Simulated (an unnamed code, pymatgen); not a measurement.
## An unknown phase: cell and symmetry from its lines

The list is the powder pattern of one crystalline phase, taken with Cu Kα (mean) X-rays, λ = 1.54184 Å. It contains Sn, Zn and S. Its calculated density is 4.52 g/cm³.

Simulated with pymatgen: kinematic powder X-ray diffraction, neutral independent atoms without anomalous dispersion, Lorentz-polarisation factor of an unpolarised beam without monochromator; isotropic B of 0.33 Å² (Sn), 0.4 Å² (Zn) and 0.43 Å² (S). The library's third form-factor coefficient of Sn was corrected from 2.118 to 2.78. Listed are lines of intensity 0.1 or more between 0° and 60°.

2θ in degrees (relative intensity): 14.805 (79), 17.105 (1.1), 24.296 (0.5), 24.353 (0.5), 28.558 (14), 28.619 (31), 29.865 (16), 29.912 (16), 34.606 (50), 34.669 (100), 37.846 (7.0), 37.874 (13), 38.902 (0.5), 42.734 (0.2), 42.769 (0.2), 45.460 (4.9), 45.476 (3.6), 45.518 (9.0), 49.779 (16), 49.795 (65), 49.903 (16), 52.234 (6.1), 52.249 (5.2), 52.346 (5.6), 58.380 (2.1), 58.505 (3.5), 59.113 (2.4), 59.140 (2.4), 59.168 (4.8), 59.250 (4.8)

Q: What are the crystal system, the lattice parameters and the possible space groups?

A cell with orthorhombic axes accounts for every line: 1/d² = h²/a² + k²/b² + l²/c². Least squares over the listed lines gives 1/a² = 0.018628, 1/b² = 0.009303 and 1/c² = 0.074857 Å⁻².

```
2θ (°)  1/d² obs  hkl  1/d² calc
14.805   0.02793  110    0.02793
17.105   0.03721  020    0.03721
24.296   0.07451  200    0.07451
24.353   0.07486  001    0.07486
28.558   0.10236  130    0.10235
28.619   0.10279  111    0.10279
29.865   0.11172  220    0.11172
29.912   0.11207  021    0.11207
34.606   0.14885  040    0.14885
34.669   0.14937  201    0.14937
37.846   0.17696  310    0.17695
37.874   0.17721  131    0.17721
38.902   0.18658  221    0.18658
42.734   0.22336  240    0.22336
```

(The table shows the first 14 lines; the rest index alike.) Cell: a = 7.3269 Å, b = 10.3679 Å, c = 3.6550 Å; volume 277.6 Å³. The axes may be named in another order, which changes the symbols below.

All indices obey h+k=2n, so the lattice is C-centred (C). The space group sets no further condition on zones or rows. Absences alone leave C222, Cmm2, C2mm, Cm2m and Cmmm; intensities must choose among them.

The cell's mass is ρV/1.6605 = 756 u, which 2 × Zn2SnS4 (377.79 u each) matches.

Structure used (Zn2SnS4, Cmmm (no. 65)):

```
site  atom       x       y    z
  2a    Sn       0       0    0
  4f    Zn     1/4     1/4  1/2
  4h     S  0.7527       0  1/2
  4i     S     1/2  0.7455    0
```

The structure is made up (other elements in a known structure type) and was relaxed with DFT (PBE) in that symmetry; it need not be stable.

Measured cost of the runs behind these results (Zn2SnS4), all on 4 threads of Arm Neoverse V2, shared host:

| program | run | level | atoms | k-mesh | cutoff | wall time |
| --- | --- | --- | --- | --- | --- | --- |
| pymatgen | X-ray powder pattern | – | – | – | – | 1.1 s |
| unnamed code | cell relaxation | PBE | 7 | 4×4×7 | 420 eV | 14 s |

[Logs are printed without paths, hosts, clocks, repeated set-up lines and the standing remarks that a program may print on its own settings, such as how far it seeks lower states.]

[A formula made up here can match a known compound.]
